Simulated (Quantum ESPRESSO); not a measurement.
**TiC (Pm-3m): what a setting does to the phonons**

Aim: how the phonons of TiC (Pm-3m) move with one setting, and at what cost.

Program: Quantum ESPRESSO 7.5. Level of theory: DFT LDA, scalar-relativistic, plane waves, GBRV ultrasoft pseudopotentials. Results are calculated unless marked as measured.

The structure was built from a prototype and need not be the compound's stable phase.

## Step 1: Set-up

It takes space group Pm-3m (No. 221, cubic). Conventional cell: a = 2.528 Å, b = 2.528 Å, c = 2.528 Å, α = 90.00°, β = 90.00°, γ = 90.00°. Nearest to Ti lie 8 C at 2.19 Å. Nearest to C lie 8 Ti at 2.19 Å. Farther neighbours are not listed.

Coordinates:

```
Ti C
1.0
     2.52787    0.00000    0.00000
     0.00000    2.52787    0.00000
     0.00000    0.00000    2.52787
Ti C
1 1
Direct
  0.00000 0.00000 0.00000
  0.50000 0.50000 0.50000
```

## Step 2: A probe with smearing

Before anything dear is run, a loose run with smearing shows whether this is a metal and how far the cell is from rest.

Input file probe.in:

```
 &control
    calculation='scf',
    prefix='x',
    outdir='./tmp',
    pseudo_dir='./pseudo',
    tprnfor=.true.,
    tstress=.true.,
    verbosity='high',
 /
 &system
    ibrav=1,
    celldm(1)=4.77698198,
    nat=2,
    ntyp=2,
    ecutwfc=45.0,
    ecutrho=270.0,
    occupations='smearing',
    smearing='gaussian',
    degauss=0.01,
 /
 &electrons
    conv_thr=1.0d-07,
    mixing_beta=0.7,
    electron_maxstep=100,
 /
ATOMIC_SPECIES
 Ti     47.8670  Ti.upf
 C      12.0110  C.upf
ATOMIC_POSITIONS crystal
 Ti     0.000000000   0.000000000   0.000000000
 C      0.500000000   0.500000000   0.500000000
K_POINTS automatic
 8 8 8 0 0 0
```

Launch:

```
$ OMP_NUM_THREADS=1 mpirun -n 4 pw.x -nk 4 -in probe.in > probe.out
```

The program printed:

```text
[banners, grids, parts of the stress and lines that vanish by symmetry left out]
Program PWSCF v.7.5
     bravais-lattice index     =            1
     lattice parameter (alat)  =       4.7770  a.u.
[...]
kinetic-energy cutoff     =      45.0000  Ry
     charge density cutoff     =     270.0000  Ry
     scf convergence threshold =      1.0E-07
[...]
Exchange-correlation= SLA  PZ   NOGX NOGC
                           (   1   1   0   0   0   0   0)
[...]
48 Sym. Ops., with inversion, found
[...]
(     0          1          0      )
                  (     0          0          1      )
[...]
(  0.0000000  1.0000000  0.0000000 )
                  (  0.0000000  0.0000000  1.0000000 )
[...]
(     0         -1          0      )
                  (     0          0          1      )
[...]
(  0.0000000 -1.0000000  0.0000000 )
[...]
(     0          0          1      )
                  (     1          0          0      )
[...]
( -1.0000000  0.0000000  0.0000000 )
                  (  0.0000000  1.0000000  0.0000000 )
[...]
number of k points=    35  Gaussian smearing, width (Ry)=  0.0100
[...]
End of self-consistent calculation
[...]
the Fermi energy is    19.1906 ev
!    total energy              =    -130.70739881 Ry
[...]
convergence has been achieved in  13 iterations
[...]
atom    1 type  1   force =     0.00000000    0.00000000    0.00000000
     atom    2 type  2   force =     0.00000000    0.00000000    0.00000000
[...]
Total force =     0.000000     Total SCF correction =     0.000000
[...]
total   stress  (Ry/bohr**3)                   (kbar)     P=      514.74
[...]
XML data file, charge density, pseudopotentials, collected wavefunctions

   JOB DONE.
```

It took 2 s on 4 MPI ranks of Arm Neoverse V2, shared host; 7.6 s of CPU time.

This step gave:

```
volume per atom   : 8.077 Å³
pressure          : 51.47 GPa
gap on the k-mesh : 0 eV
```

No gap opens on this mesh, so smearing is kept; the start stands at 51 GPa.

## Step 3: Relaxing the cell and atoms

Frequencies change by per cents with a per cent of volume, so the structure is first brought to rest at this level of theory.

Input file relax.in:

```
 &control
    calculation='vc-relax',
    prefix='x',
    outdir='./tmp',
    pseudo_dir='./pseudo',
    tprnfor=.true.,
    tstress=.true.,
    forc_conv_thr=2.0d-05,
    etot_conv_thr=1.0d-07,
    nstep=40,
 /
 &system
    ibrav=1,
    celldm(1)=4.77698198,
    nat=2,
    ntyp=2,
    ecutwfc=45.0,
    ecutrho=270.0,
    occupations='smearing',
    smearing='mv',
    degauss=0.02,
 /
 &electrons
    conv_thr=1.0d-11,
    mixing_beta=0.7,
    electron_maxstep=100,
 /
 &ions
 /
 &cell
    press_conv_thr=0.2,
 /
ATOMIC_SPECIES
 Ti     47.8670  Ti.upf
 C      12.0110  C.upf
ATOMIC_POSITIONS crystal
 Ti     0.000000000   0.000000000   0.000000000
 C      0.500000000   0.500000000   0.500000000
K_POINTS automatic
 12 12 12 0 0 0
```

Launch:

```
$ OMP_NUM_THREADS=1 mpirun -n 4 pw.x -nk 4 -in relax.in > relax.out
```

The program printed:

```text
[banners, grids, parts of the stress and lines that vanish by symmetry left out]
[banner, memory and clock lines left out]
Program PWSCF v.7.5

[...]
kinetic-energy cutoff     =      45.0000  Ry
     charge density cutoff     =     270.0000  Ry
     scf convergence threshold =      1.0E-11
[...]
energy convergence thresh.=      1.0E-07
     force convergence thresh. =      2.0E-05
     press convergence thresh. =      2.0E-01
     Exchange-correlation= SLA  PZ   NOGX NOGC
                           (   1   1   0   0   0   0   0)
[...]
48 Sym. Ops., with inversion, found
[...]
number of k points=    84  Marzari-Vanderbilt smearing, width (Ry)=  0.0200
[...]
End of self-consistent calculation
[...]
the Fermi energy is    19.2274 ev
!    total energy              =    -130.70630537 Ry
[...]
convergence has been achieved in  18 iterations
[...]
atom    1 type  1   force =     0.00000000    0.00000000    0.00000000
     atom    2 type  2   force =     0.00000000    0.00000000    0.00000000
     Total force =     0.000000     Total SCF correction =     0.000000
[...]
total   stress  (Ry/bohr**3)                   (kbar)     P=      512.76
[...]
number of bfgs steps    =   0
[...]
CELL_PARAMETERS (alat=  4.77698198)
[...]
ATOMIC_POSITIONS (crystal)
Ti               0.0000000000        0.0000000000        0.0000000000
C                0.5000000000        0.5000000000        0.5000000000
[...]
New effective cutoffs (rho, wfc):  226.89   38.07
[...]
End of self-consistent calculation
[...]
the Fermi energy is    14.4446 ev
!    total energy              =    -130.72360418 Ry
[...]
convergence has been achieved in  11 iterations
[...]
atom    1 type  1   force =     0.00000000    0.00000000    0.00000000
     atom    2 type  2   force =     0.00000000    0.00000000    0.00000000
     Total force =     0.000000     Total SCF correction =     0.000000
[...]
total   stress  (Ry/bohr**3)                   (kbar)     P=     -205.22
[...]
number of bfgs steps    =   1
[...]
CELL_PARAMETERS (alat=  4.77698198)
[...]
ATOMIC_POSITIONS (crystal)
Ti               0.0000000000        0.0000000000        0.0000000000
C                0.5000000000        0.5000000000        0.5000000000
[...]
New effective cutoffs (rho, wfc):  239.04   40.11
[...]
End of self-consistent calculation
[...]
the Fermi energy is    15.8371 ev
!    total energy              =    -130.73318071 Ry
[...]
convergence has been achieved in  12 iterations
[...]
atom    1 type  1   force =     0.00000000    0.00000000    0.00000000
     atom    2 type  2   force =     0.00000000    0.00000000    0.00000000
     Total force =     0.000000     Total SCF correction =     0.000000
[...]
total   stress  (Ry/bohr**3)                   (kbar)     P=      -51.82
[...]
number of bfgs steps    =   2
[...]
CELL_PARAMETERS (alat=  4.77698198)
[...]
ATOMIC_POSITIONS (crystal)
[...]
New effective cutoffs (rho, wfc):  243.07   40.78
[...]
End of self-consistent calculation
[...]
the Fermi energy is    16.3023 ev
!    total energy              =    -130.73365422 Ry
[...]
convergence has been achieved in  11 iterations
[...]
atom    1 type  1   force =     0.00000000    0.00000000    0.00000000
     atom    2 type  2   force =     0.00000000    0.00000000    0.00000000
     Total force =     0.000000     Total SCF correction =     0.000000
[...]
total   stress  (Ry/bohr**3)                   (kbar)     P=        9.14
[...]
number of bfgs steps    =   3
[...]
CELL_PARAMETERS (alat=  4.77698198)
[...]
ATOMIC_POSITIONS (crystal)
[...]
New effective cutoffs (rho, wfc):  242.47   40.68
[...]
End of self-consistent calculation
[...]
the Fermi energy is    16.2327 ev
!    total energy              =    -130.73366833 Ry
[...]
convergence has been achieved in   7 iterations
[...]
atom    1 type  1   force =     0.00000000    0.00000000    0.00000000
     atom    2 type  2   force =     0.00000000    0.00000000    0.00000000
     Total force =     0.000000     Total SCF correction =     0.000000
[...]
total   stress  (Ry/bohr**3)                   (kbar)     P=       -0.30
[...]
number of bfgs steps    =   4
[...]
small trust_radius: resetting bfgs history
[...]
CELL_PARAMETERS (alat=  4.77698198)
[...]
ATOMIC_POSITIONS (crystal)
[...]
New effective cutoffs (rho, wfc):  242.49   40.69
[...]
End of self-consistent calculation
[...]
the Fermi energy is    16.2352 ev
!    total energy              =    -130.73366835 Ry
[...]
convergence has been achieved in   5 iterations
[...]
atom    1 type  1   force =     0.00000000    0.00000000    0.00000000
     atom    2 type  2   force =     0.00000000    0.00000000    0.00000000
     Total force =     0.000000     Total SCF correction =     0.000000
[...]
total   stress  (Ry/bohr**3)                   (kbar)     P=        0.04
[...]
bfgs converged in   6 scf cycles and   5 bfgs steps
[...]
End of BFGS Geometry Optimization
     Final enthalpy           =    -130.7336683472 Ry
     File ./tmp/x.bfgs deleted, as requested
[...]
CELL_PARAMETERS (alat=  4.77698198)
[...]
ATOMIC_POSITIONS (crystal)
Ti               0.0000000000        0.0000000000        0.0000000000
C                0.5000000000        0.5000000000        0.5000000000
[...]
Final scf calculation at the relaxed structure.
[...]
kinetic-energy cutoff     =      45.0000  Ry
     charge density cutoff     =     270.0000  Ry
     scf convergence threshold =      1.0E-13
[...]
press convergence thresh. =      2.0E-01
     Exchange-correlation= SLA  PZ   NOGX NOGC
                           (   1   1   0   0   0   0   0)
[...]
48 Sym. Ops., with inversion, found
[...]
number of k points=    84  Marzari-Vanderbilt smearing, width (Ry)=  0.0200
[...]
c_bands:  1 eigenvalues not converged
[...]
End of self-consistent calculation
[...]
the Fermi energy is    16.2348 ev
!    total energy              =    -130.73386424 Ry
[...]
convergence has been achieved in  29 iterations
[...]
atom    1 type  1   force =     0.00000000    0.00000000    0.00000000
     atom    2 type  2   force =     0.00000000    0.00000000    0.00000000
     Total force =     0.000000     Total SCF correction =     0.000000
[...]
total   stress  (Ry/bohr**3)                   (kbar)     P=        0.65
[...]
XML data file, charge density, pseudopotentials, collected wavefunctions
```

It took 19 s on 4 MPI ranks.

The steps of the relaxation:

```tsv
step	energy less that of the first step (eV)	largest force (eV/Å)	pressure (GPa)	volume (Å³)
1	0.0000	0.0000	51.28	16.15
2	-0.2354	0.0000	-20.52	20.75
3	-0.3657	0.0000	-5.18	19.19
4	-0.3721	0.0000	0.91	18.72
5	-0.3723	0.0000	-0.03	18.79
6	-0.3723	0.0000	0.00	18.78
7	-0.3750	0.0000	0.07	18.78
```

```tsv
conventional cell, symmetrised	before	after	change
a (Å)	2.528	2.658	+5.2 %
b (Å)	2.528	2.658	+5.2 %
c (Å)	2.528	2.658	+5.2 %
volume (Å³/atom)	8.08	9.39	+16.3 %
```

The relaxed structure:

```xyz
2
Lattice="2.6583 0.0000 0.0000 0.0000 2.6583 0.0000 0.0000 0.0000 2.6583" Properties=species:S:1:pos:R:3 pbc="T T T"
Ti    0.0000    0.0000    0.0000
C     1.3291    1.3291    1.3291
```

The last row of the table of steps is pw.x's closing run on a basis chosen anew for the final cell, so its energy can jump.

Numbers from this step:

| Item | Value |
| --- | --- |
| volume per atom | 9.392 Å³ |
| pressure | 0.065 GPa |

The volume changes by +16.3 % from the cell with which this run began.

## Step 4: Ground state

The response is built on this ground state, so it is converged far tighter than an energy would need. Smearing stays on, as the first look found no gap above 0.3 eV.

Input file scf.in:

```
 &control
    calculation='scf',
    prefix='x',
    outdir='./tmp',
    pseudo_dir='./pseudo',
    tprnfor=.true.,
    tstress=.true.,
 /
 &system
    ibrav=1,
    celldm(1)=5.0234474,
    nat=2,
    ntyp=2,
    ecutwfc=45.0,
    ecutrho=270.0,
    occupations='smearing',
    smearing='mv',
    degauss=0.02,
 /
 &electrons
    conv_thr=1.0d-12,
    mixing_beta=0.7,
    electron_maxstep=100,
 /
ATOMIC_SPECIES
 Ti     47.8670  Ti.upf
 C      12.0110  C.upf
ATOMIC_POSITIONS crystal
 Ti     0.000000000   0.000000000   0.000000000
 C      0.500000000   0.500000000   0.500000000
K_POINTS automatic
 12 12 12 0 0 0
```

Launch:

```
$ OMP_NUM_THREADS=1 mpirun -n 4 pw.x -nk 4 -in scf.in > scf.out
```

The program printed:

```text
[banners, grids, parts of the stress and lines that vanish by symmetry left out]
[banner, memory and clock lines left out]
Program PWSCF v.7.5

[...]
kinetic-energy cutoff     =      45.0000  Ry
     charge density cutoff     =     270.0000  Ry
     scf convergence threshold =      1.0E-12
[...]
Exchange-correlation= SLA  PZ   NOGX NOGC
                           (   1   1   0   0   0   0   0)
[...]
48 Sym. Ops., with inversion, found
[...]
number of k points=    84  Marzari-Vanderbilt smearing, width (Ry)=  0.0200
[...]
End of self-consistent calculation
[...]
the Fermi energy is    16.2348 ev
!    total energy              =    -130.73386424 Ry
[...]
convergence has been achieved in  20 iterations
[...]
atom    1 type  1   force =     0.00000000    0.00000000    0.00000000
     atom    2 type  2   force =     0.00000000    0.00000000    0.00000000
     Total force =     0.000000     Total SCF correction =     0.000000
[...]
total   stress  (Ry/bohr**3)                   (kbar)     P=        0.66
[...]
XML data file, charge density, pseudopotentials, collected wavefunctions
```

The job ended after 4.7 s (4 MPI ranks).

This step gave:

* pressure: 0.066 GPa

The cell stands at 0.066 GPa, close enough for phonons.

## Step 5: Zone-centre response

At q = 0 one unit cell holds all displacements; symmetry groups them into irreducible representations that are solved one by one. With smeared occupations no response to a homogeneous field can be asked.

Input file ph.in:

```
phonons
 &inputph
    prefix='x',
    outdir='./tmp',
    fildyn='g.dyn',
    tr2_ph=1.0d-18,
    alpha_mix(1)=0.4,
    nmix_ph=8,
 /
0.000000000000 0.000000000000 0.000000000000
```

Launch:

```
$ OMP_NUM_THREADS=1 mpirun -n 4 ph.x -nk 4 -in ph.in > ph.out
```

The program printed:

```text
[banners, grids, parts of the stress and lines that vanish by symmetry left out]
[banner, memory and clock lines left out]
Program PHONON v.7.5

     ./tmp/x.save/

     IMPORTANT: XC functional enforced from input :
     Exchange-correlation= PZ
                           (   1   1   0   0   0   0   0)
     Any further DFT definition will be discarded
     Please, verify this is what you really want

     G-vector sticks info

     Check: negative core charge=   -0.000005

     negative rho (up, down):  9.043E-04 0.000E+00
     Reading collected, re-writing distributed wavefunctions in ./tmp/

     Number and degeneracy of irreps per q-point
       N         xq(1)         xq(2)         xq(3)   N irreps
       1   0.000000000   0.000000000   0.000000000       2
        3   3

     Calculation of q =    0.0000000   0.0000000   0.0000000

     phonons

     bravais-lattice index     =            1
     lattice parameter (alat)  =       5.0234  a.u.
     unit-cell volume          =     126.7668 (a.u.)^3
     number of atoms/cell      =            2
     number of atomic types    =            2
     kinetic-energy cut-off    =      45.0000  Ry
     charge density cut-off    =     270.0000  Ry
     convergence threshold     =      1.0E-18
     beta                      =       0.4000
     number of iterations used =            8
     Exchange-correlation= PZ
                           (   1   1   0   0   0   0   0)

     celldm(1)=    5.02345  celldm(2)=    0.00000  celldm(3)=    0.00000
     celldm(4)=    0.00000  celldm(5)=    0.00000  celldm(6)=    0.00000

     crystal axes: (cart. coord. in units of alat)
               a(1) = (  1.0000  0.0000  0.0000 )
               a(2) = (  0.0000  1.0000  0.0000 )
               a(3) = (  0.0000  0.0000  1.0000 )

     reciprocal axes: (cart. coord. in units 2 pi/alat)
               b(1) = (  1.0000  0.0000  0.0000 )
               b(2) = (  0.0000  1.0000  0.0000 )
               b(3) = (  0.0000  0.0000  1.0000 )

     Atoms inside the unit cell:

     Cartesian axes

     site n.  atom      mass           positions (alat units)
        1  Ti     47.8670   tau(    1) = (    0.00000    0.00000    0.00000  )
        2  C      12.0110   tau(    2) = (    0.50000    0.50000    0.50000  )

     Computing dynamical matrix for
                    q = (   0.0000000   0.0000000   0.0000000 )

     49 Sym.Ops. (with q -> -q+G )

     G cutoff =  172.5869  (   9459 G-vectors)     FFT grid: ( 27, 27, 27)
     G cutoff =  115.0579  (   5185 G-vectors)  smooth grid: ( 24, 24, 24)

     number of k points=    84  Marzari-Vanderbilt smearing, width (Ry)=  0.0200
                       cart. coord. in units 2pi/alat
        k(    1) = (   0.0000000   0.0000000   0.0000000), wk =   0.0011574
        k(    2) = (   0.0000000   0.0000000   0.0833333), wk =   0.0069444
        k(    3) = (   0.0000000   0.0000000   0.1666667), wk =   0.0069444
        [... further k-points left out ...]

     PseudoPot. # 1 for Ti read from file:
     ./pseudo/Ti.upf
     Pseudo is Ultrasoft + core correction, Zval = 12.0
     Using radial grid of  851 points,  6 beta functions with:
                l(1) =   0
                l(2) =   0
                l(3) =   1
                l(4) =   1
                l(5) =   2
                l(6) =   2
     Q(r) pseudized with  6 coefficients,  rinner =    1.000   1.000   1.000
                                                       1.000   1.000

     PseudoPot. # 2 for C  read from file:
     ./pseudo/C.upf
     Pseudo is Ultrasoft + core correction, Zval =  4.0
     Using radial grid of  721 points,  4 beta functions with:
                l(1) =   0
                l(2) =   0
                l(3) =   1
                l(4) =   1
     Q(r) pseudized with  8 coefficients,  rinner =    1.100   1.100   1.100

     Mode symmetry, O_h (m-3m)  point group:

     Atomic displacements:
     There are    2 irreducible representations

     Representation     1      3 modes -  To be done

     Representation     2      3 modes -  To be done

     Alpha used in Ewald sum =   2.7000

     negative rho (up, down):  9.043E-04 0.000E+00

     Representation #   1 modes #   1   2   3

     Self-consistent Calculation
      iter #   1   av.it.:   5.1
      thresh= 1.000E-02 alpha_mix =  0.400 |ddv_scf|^2 =  6.455E-07
      iter #   2   av.it.:   9.1
      thresh= 8.034E-05 alpha_mix =  0.400 |ddv_scf|^2 =  6.324E-08
      iter #   3   av.it.:   9.4
      thresh= 2.515E-05 alpha_mix =  0.400 |ddv_scf|^2 =  4.016E-10
      iter #   4   av.it.:  10.2
      thresh= 2.004E-06 alpha_mix =  0.400 |ddv_scf|^2 =  5.689E-12
      iter #   5   av.it.:   9.7
      thresh= 2.385E-07 alpha_mix =  0.400 |ddv_scf|^2 =  4.926E-13
      iter #   6   av.it.:  10.0
      thresh= 7.018E-08 alpha_mix =  0.400 |ddv_scf|^2 =  1.347E-15
      iter #   7   av.it.:  10.4
      thresh= 3.670E-09 alpha_mix =  0.400 |ddv_scf|^2 =  9.852E-18
      iter #   8   av.it.:  10.2
      thresh= 3.139E-10 alpha_mix =  0.400 |ddv_scf|^2 =  6.034E-19

     End of self-consistent calculation

     Convergence has been achieved

     Representation #   2 modes #   4   5   6

     Self-consistent Calculation
      iter #   1   av.it.:   6.7
      thresh= 1.000E-02 alpha_mix =  0.400 |ddv_scf|^2 =  1.126E-05
      iter #   2   av.it.:   9.3
      thresh= 3.356E-04 alpha_mix =  0.400 |ddv_scf|^2 =  8.455E-07
      iter #   3   av.it.:   9.6
      thresh= 9.195E-05 alpha_mix =  0.400 |ddv_scf|^2 =  1.228E-08
      iter #   4   av.it.:  10.1
      thresh= 1.108E-05 alpha_mix =  0.400 |ddv_scf|^2 =  1.723E-10
      iter #   5   av.it.:  10.0
      thresh= 1.313E-06 alpha_mix =  0.400 |ddv_scf|^2 =  1.147E-11
      iter #   6   av.it.:   9.9
      thresh= 3.386E-07 alpha_mix =  0.400 |ddv_scf|^2 =  1.060E-12
      iter #   7   av.it.:  10.3
      thresh= 1.030E-07 alpha_mix =  0.400 |ddv_scf|^2 =  1.990E-15
      iter #   8   av.it.:  10.0
      thresh= 4.461E-09 alpha_mix =  0.400 |ddv_scf|^2 =  2.709E-16
      iter #   9   av.it.:  10.0
      thresh= 1.646E-09 alpha_mix =  0.400 |ddv_scf|^2 =  3.919E-19

     End of self-consistent calculation

     Convergence has been achieved

     Number of q in the star =    1
     List of q in the star:
          1   0.000000000   0.000000000   0.000000000

     Diagonalizing the dynamical matrix

     q = (    0.000000000   0.000000000   0.000000000 )

 **************************************************************************
     freq (    1) =      -0.422512 [THz] =     -14.093497 [cm-1]
     freq (    2) =      -0.422512 [THz] =     -14.093497 [cm-1]
     freq (    3) =      -0.422512 [THz] =     -14.093497 [cm-1]
     freq (    4) =       8.574790 [THz] =     286.024192 [cm-1]
     freq (    5) =       8.574790 [THz] =     286.024192 [cm-1]
     freq (    6) =       8.574790 [THz] =     286.024192 [cm-1]
 **************************************************************************

     Mode symmetry, O_h (m-3m)  point group:

     freq (   1-   3) =        -14.1  [cm-1]   --> T_1u G_15  G_4- I
     freq (   4-   6) =        286.0  [cm-1]   --> T_1u G_15  G_4- I
```

It took 28 s on 4 MPI ranks.

This step gave:

* largest acoustic frequency at the zone centre before the sum rule: -14.09 cm⁻¹
* highest optical zone-centre mode (no LO-TO term): 286.0 cm⁻¹
* lowest optical zone-centre mode: 286.0 cm⁻¹

The acoustic modes at Γ come out as far as 14.1 cm⁻¹ from zero, where they should vanish, a sizeable error of basis and grid.

(Continued in part 2 of 4.)

[Host names and launcher messages were left out of these logs when they were recorded.]

[Logs are printed without paths, hosts, clocks, repeated set-up lines and the standing remarks that a program may print on its own settings, such as how far it seeks lower states.]

[Hosts, paths, dates, database ids (printed as entryN), source tags and the programs' standing remarks are cut or masked in the printed files.]
